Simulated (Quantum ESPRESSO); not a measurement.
# The valence band of La2AlCo2C as photoemission sees it

Wanted: projected DOS of La2AlCo2C, weighted into photoemission and X-ray emission spectra, at several levels of theory. Spin–orbit coupling is left out of the bands throughout.

Program: Quantum ESPRESSO 7.5. Level of theory: DFT, PBE, plane waves, ultrasoft GBRV pseudopotentials, scalar-relativistic. Results are calculated unless marked as measured.

**1. The structure**

It takes space group Immm (No. 71, orthorhombic). The conventional cell has a = 4.184 Å, b = 6.116 Å, c = 9.091 Å, α = 90.00°, β = 90.00°, γ = 90.00°. La has 2 C at 2.71 Å nearest. Co has 1 C at 1.79 Å and 2 Al at 2.44 Å nearest. Nearest to Al lie 4 Co at 2.44 Å. C has 2 Co at 1.79 Å and 4 La at 2.71 Å nearest. Farther neighbours are not listed.

**2. The base run: self-consistent run**

First the self-consistent run; potential, DOS and bands follow from it in later steps.

File scf.in:

```
&control
  calculation = 'scf'
  prefix = 'pes'
  outdir = './tmp'
  pseudo_dir = './pp'
  tprnfor = .true.
  tstress = .true.
/
&system
  ibrav = 0
  nat = 6
  ntyp = 4
  ecutwfc = 40.0
  ecutrho = 200.0
  occupations = 'smearing'
  nbnd = 49
  smearing = 'fd'
  degauss = 0.00367
  nspin = 2
  starting_magnetization(2) = 0.118
/
&electrons
  conv_thr = 3.6e-08
  mixing_beta = 0.3
  electron_maxstep = 120
/
ATOMIC_SPECIES
La 138.9055 la_pbe_v1.uspp.F.UPF
Co 58.9332 co_pbe_v1.2.uspp.F.UPF
Al 26.9815 al_pbe_v1.uspp.F.UPF
C 12.0110 c_pbe_v1.2.uspp.F.UPF
CELL_PARAMETERS angstrom
 -2.092050000 3.058050000 4.545500000
 2.092050000 -3.058050000 4.545500000
 2.092050000 3.058050000 -4.545500000
ATOMIC_POSITIONS crystal
La 0.810770000 0.310770000 0.500000000
La 0.189230000 0.689230000 0.500000000
Co 0.706680000 0.000000000 0.706680000
Co 0.293320000 0.000000000 0.293320000
Al 0.500000000 0.500000000 0.000000000
C 0.000000000 0.000000000 0.000000000
K_POINTS automatic
10 10 10 0 0 0
```

Run with:

```bash
$ OMP_NUM_THREADS=1 mpirun -n 4 pw.x -nk 4 -in scf.in > scf.out
```

The program printed:

```text
Program PWSCF v.7.5 starts

     This program is part of the open-source Quantum ESPRESSO suite
     for quantum simulation of materials; please cite
         "P. Giannozzi et al., J. Phys.:Condens. Matter 21 395502 (2009);
         "P. Giannozzi et al., J. Phys.:Condens. Matter 29 465901 (2017);
         "P. Giannozzi et al., J. Chem. Phys. 152 154105 (2020);
          URL
     in publications or presentations arising from this work. More details at

     Parallel version (MPI & OpenMP), running on       4 processor cores
     Number of MPI processes:                 4
     Threads/MPI process:                     1

     MPI processes distributed on     1 nodes
     9402 MiB available memory on the printing compute node when the environment starts

     Current dimensions of program PWSCF are:
     Max number of different atomic species (ntypx) = 10
     Max number of k-points (npk) =  40000
     Max angular momentum in pseudopotentials (lmaxx) =  4
     Message from routine setup:
     using ibrav=0 with symmetry is DISCOURAGED, use correct ibrav instead

     K-points division:     npool     =       4
     Subspace diagonalization in iterative solution of the eigenvalue problem:
     a serial algorithm will be used

     G-vector sticks info
     --------------------
     sticks:   dense  smooth     PW     G-vecs:    dense   smooth      PW
     Sum        1901    1539    513                37429    26843    5281

     Using Slab Decomposition

     bravais-lattice index     =            0
     lattice parameter (alat)  =      11.0819  a.u.
     unit-cell volume          =     784.9733 (a.u.)^3
     number of atoms/cell      =            6
     number of atomic types    =            4
     number of electrons       =        63.00
     number of Kohn-Sham states=           49
     kinetic-energy cutoff     =      40.0000  Ry
     charge density cutoff     =     200.0000  Ry
     scf convergence threshold =      3.6E-08
     mixing beta               =       0.3000
     number of iterations used =            8  plain     mixing
     Exchange-correlation= SLA  PW   PBE  PBE
                           (   1   4   3   4   0   0   0)

     celldm(1)=  11.081905  celldm(2)=   0.000000  celldm(3)=   0.000000
     celldm(4)=   0.000000  celldm(5)=   0.000000  celldm(6)=   0.000000

     crystal axes: (cart. coord. in units of alat)
               a(1) = (  -0.356744   0.521470   0.775115 )
               a(2) = (   0.356744  -0.521470   0.775115 )
               a(3) = (   0.356744   0.521470  -0.775115 )

     reciprocal axes: (cart. coord. in units 2 pi/alat)
               b(1) = ( -0.000000  0.958829  0.645066 )
               b(2) = (  1.401566  0.000000  0.645066 )
               b(3) = (  1.401566  0.958829  0.000000 )

     PseudoPot. # 1 for La read from file:
     ./pp/la_pbe_v1.uspp.F.UPF
     Pseudo is Ultrasoft + core correction, Zval = 11.0
     Generated by new atomic code, or converted to UPF format
     Using radial grid of  995 points,  8 beta functions with:
                l(1) =   0
                l(2) =   0
                l(3) =   1
                l(4) =   1
                l(5) =   2
                l(6) =   2
                l(7) =   3
                l(8) =   3
     Q(r) pseudized with  8 coefficients,  rinner =    1.700   1.700   1.700
                                                       1.700   1.700   1.700
                                                       1.700

     PseudoPot. # 2 for Co read from file:
     ./pp/co_pbe_v1.2.uspp.F.UPF
     Pseudo is Ultrasoft + core correction, Zval = 17.0
     Generated by new atomic code, or converted to UPF format
     Using radial grid of  863 points,  6 beta functions with:
                l(1) =   0
                l(2) =   0
                l(3) =   1
                l(4) =   1
                l(5) =   2
                l(6) =   2
     Q(r) pseudized with  8 coefficients,  rinner =    1.200   1.200   1.200
                                                       1.200   1.200

     PseudoPot. # 3 for Al read from file:
     ./pp/al_pbe_v1.uspp.F.UPF
     Pseudo is Ultrasoft + core correction, Zval =  3.0
     Generated by new atomic code, or converted to UPF format
     Using radial grid of  893 points,  3 beta functions with:
                l(1) =   0
                l(2) =   1
                l(3) =   2
     Q(r) pseudized with  8 coefficients,  rinner =    0.900   0.900   0.900
                                                       0.900   0.900

     PseudoPot. # 4 for C  read from file:
     ./pp/c_pbe_v1.2.uspp.F.UPF
     Pseudo is Ultrasoft + core correction, Zval =  4.0
     Generated by new atomic code, or converted to UPF format
     Using radial grid of  721 points,  4 beta functions with:
                l(1) =   0
                l(2) =   0
                l(3) =   1
                l(4) =   1
     Q(r) pseudized with  8 coefficients,  rinner =    1.100   1.100   1.100

     atomic species   valence    mass     pseudopotential
     La               11.00   138.90550     La( 1.00)
     Co               17.00    58.93320     Co( 1.00)
     Al                3.00    26.98150     Al( 1.00)
     C                 4.00    12.01100     C ( 1.00)

     Starting magnetic structure
     atomic species   magnetization
     La              0.000
     Co              0.118
     Al              0.000
     C               0.000

      8 Sym. Ops., with inversion, found

   Cartesian axes

     site n.     atom                  positions (alat units)
         1        La     tau(   1) = (   0.0000000   0.5214697   0.4817650  )
         2        La     tau(   2) = (   0.3567439   0.0000000   0.2933500  )
         3        Co     tau(   3) = (   0.0000000   0.7370244  -0.0000000  )
         4        Co     tau(   4) = (  -0.0000000   0.3059150   0.0000000  )
         5        Al     tau(   5) = (   0.0000000   0.0000000   0.7751150  )
         6        C      tau(   6) = (   0.0000000   0.0000000   0.0000000  )

     number of k points=   171  Fermi-Dirac smearing, width (Ry)=  0.0037

     Number of k-points >= 100: set verbosity='high' to print them.

     Dense  grid:    37429 G-vectors     FFT dimensions: (  50,  50,  50)

     Smooth grid:    26843 G-vectors     FFT dimensions: (  45,  45,  45)

     Estimated max dynamical RAM per process >     362.42 MB

     Estimated total dynamical RAM >       1.36 GB

     Check: negative core charge=   -0.000017
     Generating pointlists ...
     new r_m :   0.1905 (alat units)  2.1113 (a.u.) for type    1
[...]
estimated scf accuracy    <       0.02542546 Ry

     total magnetization       =     0.26 Bohr mag/cell
     absolute magnetization    =     0.82 Bohr mag/cell

     iteration # 11     ecut=    40.00 Ry     beta= 0.30
     Davidson diagonalization with overlap
     ethr =  4.04E-05,  avg # of iterations =  1.6

     negative rho (up, down):  5.095E-02 4.914E-02

     total cpu time spent up to now is      415.6 secs

     total energy              =    -820.45919297 Ry
     estimated scf accuracy    <       0.00507629 Ry

     total magnetization       =     0.17 Bohr mag/cell
     absolute magnetization    =     0.59 Bohr mag/cell

     iteration # 12     ecut=    40.00 Ry     beta= 0.30
     Davidson diagonalization with overlap
     ethr =  8.06E-06,  avg # of iterations =  6.7

     negative rho (up, down):  5.160E-02 4.998E-02

     total cpu time spent up to now is      460.1 secs

     total energy              =    -820.46062491 Ry
     estimated scf accuracy    <       0.00086866 Ry

     total magnetization       =     0.12 Bohr mag/cell
     absolute magnetization    =     0.40 Bohr mag/cell

     iteration # 13     ecut=    40.00 Ry     beta= 0.30
     Davidson diagonalization with overlap
     ethr =  1.38E-06,  avg # of iterations =  6.1

     negative rho (up, down):  5.100E-02 5.067E-02

     total cpu time spent up to now is      510.4 secs

     total energy              =    -820.45901524 Ry
     estimated scf accuracy    <       0.04136229 Ry

     total magnetization       =     0.12 Bohr mag/cell
     absolute magnetization    =     0.40 Bohr mag/cell

     iteration # 14     ecut=    40.00 Ry     beta= 0.30
     Davidson diagonalization with overlap
     ethr =  1.38E-06,  avg # of iterations =  3.8

     negative rho (up, down):  5.073E-02 5.060E-02

     total cpu time spent up to now is      553.5 secs

     total energy              =    -820.46071582 Ry
     estimated scf accuracy    <       0.00196647 Ry

     total magnetization       =     0.04 Bohr mag/cell
     absolute magnetization    =     0.15 Bohr mag/cell

     iteration # 15     ecut=    40.00 Ry     beta= 0.30
     Davidson diagonalization with overlap
     ethr =  1.38E-06,  avg # of iterations =  1.7

     negative rho (up, down):  5.028E-02 5.030E-02

     total cpu time spent up to now is      583.6 secs

     total energy              =    -820.46076498 Ry
     estimated scf accuracy    <       0.00031094 Ry

     total magnetization       =     0.03 Bohr mag/cell
     absolute magnetization    =     0.13 Bohr mag/cell

     iteration # 16     ecut=    40.00 Ry     beta= 0.30
     Davidson diagonalization with overlap
     ethr =  4.94E-07,  avg # of iterations =  3.2

     negative rho (up, down):  4.997E-02 5.011E-02

     total cpu time spent up to now is      617.3 secs

     total energy              =    -820.46080236 Ry
     estimated scf accuracy    <       0.00000763 Ry

     total magnetization       =     0.03 Bohr mag/cell
     absolute magnetization    =     0.09 Bohr mag/cell

     iteration # 17     ecut=    40.00 Ry     beta= 0.30
     Davidson diagonalization with overlap
     ethr =  1.21E-08,  avg # of iterations =  5.1

     negative rho (up, down):  4.990E-02 4.994E-02

     total cpu time spent up to now is      664.7 secs

     total energy              =    -820.46084328 Ry
     estimated scf accuracy    <       0.00000234 Ry

     total magnetization       =     0.01 Bohr mag/cell
     absolute magnetization    =     0.02 Bohr mag/cell

     iteration # 18     ecut=    40.00 Ry     beta= 0.30
     Davidson diagonalization with overlap
     ethr =  3.71E-09,  avg # of iterations =  3.0

     negative rho (up, down):  4.992E-02 4.993E-02

     total cpu time spent up to now is      698.9 secs

     total energy              =    -820.46084423 Ry
     estimated scf accuracy    <       0.00000211 Ry

     total magnetization       =     0.01 Bohr mag/cell
     absolute magnetization    =     0.01 Bohr mag/cell

     iteration # 19     ecut=    40.00 Ry     beta= 0.30
     Davidson diagonalization with overlap
     ethr =  3.35E-09,  avg # of iterations =  2.1

     negative rho (up, down):  4.993E-02 4.993E-02

     total cpu time spent up to now is      730.4 secs

     total energy              =    -820.46084472 Ry
     estimated scf accuracy    <       0.00000009 Ry

     total magnetization       =     0.00 Bohr mag/cell
     absolute magnetization    =     0.01 Bohr mag/cell

     iteration # 20     ecut=    40.00 Ry     beta= 0.30
     Davidson diagonalization with overlap
     ethr =  1.46E-10,  avg # of iterations =  5.0

     negative rho (up, down):  4.994E-02 4.995E-02

     total cpu time spent up to now is      776.8 secs

     total energy              =    -820.46084508 Ry
     estimated scf accuracy    <       0.00000006 Ry

     total magnetization       =     0.00 Bohr mag/cell
     absolute magnetization    =     0.01 Bohr mag/cell

     iteration # 21     ecut=    40.00 Ry     beta= 0.30
     Davidson diagonalization with overlap
     ethr =  9.69E-11,  avg # of iterations =  4.2

     negative rho (up, down):  4.995E-02 4.996E-02

     Magnetic moment per site  (integrated on atomic sphere of radius R)
     atom   1 (R=0.191)  charge=  7.3222  magn=  0.0000
     atom   2 (R=0.191)  charge=  7.3222  magn=  0.0000
     atom   3 (R=0.126)  charge= 13.8020  magn=  0.0006
     atom   4 (R=0.126)  charge= 13.8020  magn=  0.0006
     atom   5 (R=0.172)  charge=  1.1134  magn=  0.0001
     atom   6 (R=0.126)  charge=  2.4838  magn= -0.0000

     total cpu time spent up to now is      816.6 secs

     End of self-consistent calculation

     Number of k-points >= 100: set verbosity='high' to print the bands.

     the Fermi energy is    12.1683 ev

!    total energy              =    -820.46084520 Ry
     estimated scf accuracy    <       0.00000002 Ry
     smearing contrib. (-TS)   =      -0.00240984 Ry
     internal energy E=F+TS    =    -820.45843537 Ry

     The total energy is F=E-TS. E is the sum of the following terms:
     one-electron contribution =    -540.06958044 Ry
     hartree contribution      =     299.51536047 Ry
     xc contribution           =    -171.64924834 Ry
     ewald contribution        =    -408.25496707 Ry

     total magnetization       =     0.00 Bohr mag/cell
     absolute magnetization    =     0.00 Bohr mag/cell

     convergence has been achieved in  21 iterations

     negative rho (up, down):  4.995E-02 4.996E-02

     Forces acting on atoms (cartesian axes, Ry/au):

     atom    1 type  1   force =    -0.00000000   -0.00000000   -0.00334775
     atom    2 type  1   force =     0.00000000    0.00000000    0.00334775
     atom    3 type  2   force =    -0.00000000    0.01733852   -0.00000000
     atom    4 type  2   force =     0.00000000   -0.01733852    0.00000000
     atom    5 type  3   force =     0.00000000    0.00000000    0.00000000
     atom    6 type  4   force =     0.00000000    0.00000000    0.00000000

     Total force =     0.024973     Total SCF correction =     0.000380

     Computing stress (Cartesian axis) and pressure

     negative rho (up, down):  4.995E-02 4.996E-02
          total   stress  (Ry/bohr**3)                   (kbar)     P=      -10.73
  -0.00001024  -0.00000000  -0.00000000           -1.51       -0.00       -0.00
  -0.00000000  -0.00015061  -0.00000000           -0.00      -22.16       -0.00
  -0.00000000   0.00000000  -0.00005791           -0.00        0.00       -8.52

     XML data file, charge density, pseudopotentials, collected wavefunctions

     Called by init_run:

     Called by electrons:

     Called by c_bands:

     Called by *egterg:

     Called by h_psi:
                                        0.00s GPU  (    7962 calls)

     General routines

     Parallel routines

=------------------------------------------------------------------------------=
   JOB DONE.
=------------------------------------------------------------------------------=
```

Wall time 14 min (4 MPI ranks of Arm Neoverse V1, shared host); 55 min of CPU time.

This step gave:

| Property | Result |
| --- | --- |
| free energy | -11162.9385 eV |
| Fermi energy | 12.17 eV |
| pressure | -1.073 GPa |
| site moments | 0, 0, 6.00e-4, 6.00e-4, 1.00e-4, 0 μB |

The run ends at a pressure of -1.07 GPa, with forces up to 0.45 eV/Å.

[end of part 1 of 6]

[Logs are printed without paths, hosts, clocks, repeated set-up lines and the standing remarks that a program may print on its own settings, such as how far it seeks lower states.]

[Hosts, paths, dates, database ids (printed as entryN), source tags and the programs' standing remarks are cut or masked in the printed files.]

[Maps of the electrostatic potential energy from the unnamed code leave out the sawtooth potential of an applied field or a dipole correction, so their vacuum need not be flat; work functions include it.]

[Peak lists hold at most the 14 tallest peaks of each spectrum; further lines can be left out.]
